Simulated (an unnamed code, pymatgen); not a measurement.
# What cell gives these lines?

A single-phase powder gives the lines below with Cu Kα (mean) X-rays, λ = 1.54184 Å. It contains Bi and B. Its calculated density is 7.21 g/cm³.

Simulated with pymatgen: kinematic powder X-ray diffraction, neutral independent atoms without anomalous dispersion, Lorentz-polarisation factor of an unpolarised beam without monochromator; isotropic B of 0.72 Å² (Bi) and 1.24 Å² (B). Listed are all lines between 5° and 95°.

```csv
2θ (°),I
23.311,100.0
33.203,82.7
40.965,40.6
47.664,19.2
53.712,41.3
59.322,30.2
69.699,11.3
74.614,18.4
79.415,12.3
84.142,13.2
88.829,3.9
93.508,8.5
```

**Task.** Index the lines, give the cell and say what the absences tell of the space group.

Take 1/d² = (2 sin θ/λ)² for each line. The values are whole multiples N of one number, 0.068676 Å⁻², so the metric is cubic with N = h² + k² + l².

| 2θ (°) | 1/d² (Å⁻²) | N | hkl | a = d√N (Å) |
| --- | --- | --- | --- | --- |
| 23.311 | 0.06868 | 1 | 100 | 3.8159 |
| 33.203 | 0.13735 | 2 | 110 | 3.8159 |
| 40.965 | 0.20603 | 3 | 111 | 3.8159 |
| 47.664 | 0.27470 | 4 | 200 | 3.8159 |
| 53.712 | 0.34338 | 5 | 210 | 3.8159 |
| 59.322 | 0.41206 | 6 | 211 | 3.8159 |
| 69.699 | 0.54941 | 8 | 220 | 3.8159 |
| 74.614 | 0.61809 | 9 | 221, 300 | 3.8159 |
| 79.415 | 0.68676 | 10 | 310 | 3.8159 |
| 84.142 | 0.75543 | 11 | 311 | 3.8159 |
| 88.829 | 0.82411 | 12 | 222 | 3.8159 |
| 93.508 | 0.89278 | 13 | 320 | 3.8159 |

Cell: a = 3.8159 Å; volume 55.6 Å³.

In the true structure no condition holds for general hkl: the lattice is primitive. The space group sets no further condition on zones or rows. Absences alone leave P23, Pm-3, P432, P-43m and Pm-3m; intensities must choose among them.

The cell's mass is ρV/1.6605 = 241 u, which 1 × BiB3 (241.41 u each) matches.

Structure used (BiB₃, Pm-3m (no. 221)):

```csv
site,atom,x,y,z
1a,Bi,0,0,0
3c,B,1/2,1/2,0
```

A made-up structure: cell and coordinates come from a PBE relaxation of a made-up starting structure.

Wall times of the underlying runs (BiB3), all on 4 threads of Arm Neoverse V2, shared host:

| program | run | level | atoms | k-mesh | cutoff | wall time |
| --- | --- | --- | --- | --- | --- | --- |
| pymatgen | X-ray powder pattern | – | – | – | – | 1.2 s |
| unnamed code | cell relaxation | PBE | 4 | 8×8×8 | 420 eV | 2.6 s |

[Logs are printed without paths, hosts, clocks, repeated set-up lines and the standing remarks that a program may print on its own settings, such as how far it seeks lower states.]

[A formula made up here can match a known compound.]
